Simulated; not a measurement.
# MoSSe/MoSSe/MoSSe (multilayer of trigonal-prismatic sheets): the gap up the ladder of methods, part 2 of 2

Aim: the gap of MoSSe/MoSSe/MoSSe (multilayer of trigonal-prismatic sheets) at several levels of theory on one structure, with the time that each takes.

Density functionals, hybrids and G0W0, plane waves, PAW. Known limits of the many-body steps: not at the basis limit; coarse mesh for a sheet; no spin-orbit coupling.

So far. Step 3 (PBE+SOC on the 9×9×1 mesh): The gap stands −0.02 eV against PBE. Step 4 (HSE06 on the 9×9×1 mesh): The gap stands +0.37 eV against PBE, and the conduction bottom moves to (0.333, 0.333, 0.000).

In doubt: masses and optical values from hybrid runs of this build are listed as unsure (step 6), which bears on the screening that GW takes from such a start.

### 5. G0W0@PBE, 9×9×1 mesh, 648 empty bands, screening to 70 eV, PAW set soft_1 files

G0W0 replaces the xc potential by the self-energy, built once from these orbitals. Only a window of levels is corrected, while the sums run over the empty bands that the input names. This step takes PAW set soft_1 files.

This step: G0W0 on PBE, plane waves, PAW; PAW set soft_1.

Input file input.yaml:

```yaml
crystal:
  lattice:
    - [3.2134993904, 0.0, 0.0]
    - [-1.6067496952, 2.7829721071, 0.0]
    - [0.0, 0.0, 54.5]
  atoms:
    - { symbol: Mo, position: [0.3333333333, 0.6666666667, 0.3876923485] }
    - { symbol: S, position: [0.6666666667, 0.3333333333, 0.4158205254] }
    - { symbol: Se, position: [0.6666666667, 0.3333333333, 0.3563250647] }
    - { symbol: Mo, position: [0.6666666667, 0.3333333333, 0.5017292267] }
    - { symbol: S, position: [0.3333333333, 0.6666666667, 0.529844527] }
    - { symbol: Se, position: [0.3333333333, 0.6666666667, 0.4703934954] }
    - { symbol: Mo, position: [0.3333333333, 0.6666666667, 0.6155233242] }
    - { symbol: S, position: [0.6666666667, 0.3333333333, 0.6436749353] }
    - { symbol: Se, position: [0.6666666667, 0.3333333333, 0.5841645917] }
  periodic: [true, true, false]
kpoints:
  mp_grid: { grid: [9, 9, 1] }
hamiltonian:
  xc: pbe
  pseudopotentials: { kind: paw, paw: { folder: soft_1 } }
scf:
  occupations: { method: fixed }
  convergence: { dr2_threshold: 1.0e-10 }
gw:
  n_empty_bands: 648
  ecut_chi: 70.0
  qp_bands: [v3, c3]
  qp_kpoints: band_edges
  screening: { model: contour_deformation }
```

Run with:

```
> dft run input.yaml --threads 2 --pin off --max-ram 73728MiB --backend cuda --events-out ev --progress --plain --runs-dir out --devices 1 --max-vram 13GiB
```

Numbers of over 12 decimals in the logs are rounded to 6 here.

What it wrote:

```text
GPUs: using 1 of 1 available (devices: 1).
[...]
GPU FFT provider: cuFFT
GPU libraries: cuBLAS 13.8.2, cuFFT 12.4.0, cuSOLVER 12.3.4
Crystal: 9 atoms, lattice volume = 487.398 Å³
Basis set: ecut = 420 eV, 9663 PW (Γ)
Bands: 65, of which v1, the nominal top of the filled ones, is band 54 counted from 1 (53 counted from 0)
Symmetry: 6 space group operations
[...]
k-points: 12 of 81 (time reversal used)
[...]
1    53     -5.4341   -18.6620     1.3832   -17.2574  0.7344    -5.4555    -5.4555  root
[...]
11    54     -4.9948   -18.9586     0.5068   -18.6135  0.7282    -4.8335    -4.8332  root
    11    55     -4.5754   -16.1112    -3.6627   -20.4661  0.7231    -3.8717    -3.8833  root
    11    56     -3.9475   -16.1225    -3.6690   -20.4737  0.7273    -3.2555    -3.2653  root
    11    57     -3.5968   -12.7594    -4.1538   -17.5107  0.7373    -2.9898    -2.9993  root
[key lines of the parts left out:]
SCF converged after 27 iterations
Free energy (F): -33988.454184 eV
Fermi energy:    -4.814767 eV
```

Wall time 4.9 min (1 × NVIDIA H100 80GB HBM3 (shared by 6 runs) with 2 threads of AMD EPYC 7R13 (Zen 3), shared host); peak memory 3.8 GiB.

Numbers from this step:

- bands summed: 702
- plane waves in the screening matrix: 639
- G0W0 gap on the mesh: 0.7378 eV
- k of the valence top: 0, 0, 0
- k of the conduction bottom: 0.1111, 0.2222, 0
- starting gap on the mesh: 0.2393 eV
- least direct G0W0 gap on the computed points: 0.9499 eV

The gap on the mesh goes from 0.24 eV to 0.74 eV, a correction of +0.50 eV, though a band edge has moved to another state.

### 6. G0W0@HSE06, 9×9×1 mesh, 301 empty bands, screening to 42 eV, PAW set soft_1 files

One-shot GW remembers its start. Another functional's orbitals and levels show by how much. Bands and cutoff are not those of the step before, so part of the change comes from them.

This step: G0W0 on HSE06, plane waves, PAW; PAW set soft_1.

input.yaml: that of step 5 with these lines changed.

```diff
@@ -19,3 +19,3 @@
 hamiltonian:
-  xc: pbe
+  xc: hse06
   pseudopotentials: { kind: paw, paw: { folder: soft_1 } }
@@ -23,6 +23,5 @@
   occupations: { method: fixed }
-  convergence: { dr2_threshold: 1.0e-10 }
 gw:
-  n_empty_bands: 648
-  ecut_chi: 70.0
+  n_empty_bands: 301
+  ecut_chi: 42
   qp_bands: [v3, c3]
```

What it wrote:

```text
GPUs: using 1 of 1 available (devices: 1).
[...]
GPU FFT provider: cuFFT
GPU libraries: cuBLAS 13.8.2, cuFFT 12.4.0, cuSOLVER 12.3.4
Crystal: 9 atoms, lattice volume = 487.398 Å³
Basis set: ecut = 420 eV, 9663 PW (Γ)
Bands: 65, of which v1, the nominal top of the filled ones, is band 54 counted from 1 (53 counted from 0)
Symmetry: 6 space group operations
[...]
k-points: 12 of 81 (time reversal used)
[...]
1    52     -6.4140   -18.9866     1.5895   -17.9458  0.7721    -5.8688    -5.8652  root
     1    53     -5.9228   -18.7747     1.6003   -17.7133  0.7684    -5.3874    -5.3839  root
[...]
11    54     -5.3319   -18.8080     0.7480   -18.6399  0.7626    -4.7555    -4.7520  root
    11    55     -4.5997   -15.9467    -3.1629   -19.9538  0.7586    -3.7435    -3.7555  root
    11    56     -3.8963   -15.9584    -3.1685   -19.9628  0.7622    -3.0495    -3.0605  root
    11    57     -3.3865   -12.3707    -3.7568   -16.7313  0.7704    -2.7757    -2.7827  root
[key lines of the parts left out:]
Free energy (F): -34000.407494 eV
Fermi energy:    -5.195950 eV
```

It took 7 min on 1 × NVIDIA H100 80GB HBM3 (shared by 6 runs) with 2 threads; peak memory 7.2 GiB.

Numbers from this step:

```yaml
bands_summed: 355
plane_waves_in_the_screening_matrix: 315
g0w0_gap_on_the_mesh: 0.8199 eV
k_of_the_valence_top: 0, 0, 0
k_of_the_conduction_bottom: 0.1111, 0.2222, 0
starting_gap_on_the_mesh: 0.5963 eV
least_direct_g0w0_gap_on_the_computed_points: 0.9965 eV
```

Against the run with 9×9×1 mesh, 648 empty bands, screening to 70 eV, PAW set soft_1 files on PBE, the gap moves by +0.08 eV, while the start moved by +0.36 eV.

### 7. All levels together

Times are wall times on 1 × NVIDIA H100 80GB HBM3 (shared by 6 runs) with 2 threads of AMD EPYC 7R13 (Zen 3), shared host, good to a factor of about two. G0W0 rows are gaps on the mesh, lowered by the amount that the mesh misses the start's edges, a rough step that assumes the same correction there, and left as they are where G0W0 moved an edge. Each GW time includes its own self-consistent start, and the row with a band path holds that path's cost.

| level | mesh | empty bands, cutoff | gap (eV) | least direct gap (eV) | time |
| --- | --- | --- | --- | --- | --- |
| PBE | 9×9×1 | - | 0.23 | 0.42 | 8.8 s |
| PBE+SOC | 9×9×1 | - | 0.21 | 0.33 | 16 s |
| HSE06 | 9×9×1 | - | 0.60 | 0.73 | 2.2 min |
| G0W0@PBE | 9×9×1 | 648, 70 eV | 0.74 | - | 4.9 min |
| G0W0@HSE06 | 9×9×1 | 301, 42 eV | 0.82 | - | 7 min |

### 8. Outcome

* PBE: 0.23 eV
* PBE+SOC: 0.21 eV
* HSE06: 0.60 eV
* G0W0@PBE: 0.74 eV (702 bands)
* G0W0@HSE06: 0.82 eV (355 bands)
* how G0W0 is read: gap on the mesh, lowered by the amount that the mesh misses the start's edges, a rough step that assumes the same correction there
* known limits: not at the basis limit; coarse mesh for a sheet; no spin-orbit coupling

What this shows: The lowest rung within 0.25 eV of G0W0@PBE is HSE06 (0.60 eV). Of the functionals, HSE06 lies nearest G0W0@PBE (−0.14 eV), at 0.45 times its time. The G0W0 values span 0.08 eV over their starting points, which themselves span 0.36 eV; the highest and lowest are at different counts of bands, so the spread is not like for like. Spin-orbit coupling changes the PBE gap by −0.02 eV; only rows marked SOC hold it. G0W0 puts an edge on another state, which the coupling can shift by another amount. The G0W0 rows differ in bands and cutoff, so their differences hold a basis part of either sign. Bands and cutoff are finite, so the gap is not at the basis limit. The miss can reach some tenths of an eV and take either sign; the mesh is an error of its own. The mesh in the plane is coarse for a sheet; gap and any exciton binding can still move on denser ones.

[Paths, hosts, dates, memory and timing lines, banners, echoed tables and standing remarks are left out of the program output.]

[Logs are printed without paths, hosts, clocks, repeated set-up lines and the standing remarks that a program may print on its own settings, such as how far it seeks lower states.]

[Runs of the session that timed out or met a known fault of the program may be left out.]

[Cells called generated may have been cut or substituted from an entry of the Crystallography Open Database or the Materials Project.]

[Hosts, paths, dates, database ids (printed as entryN), source tags and the programs' standing remarks are cut or masked in the printed files.]
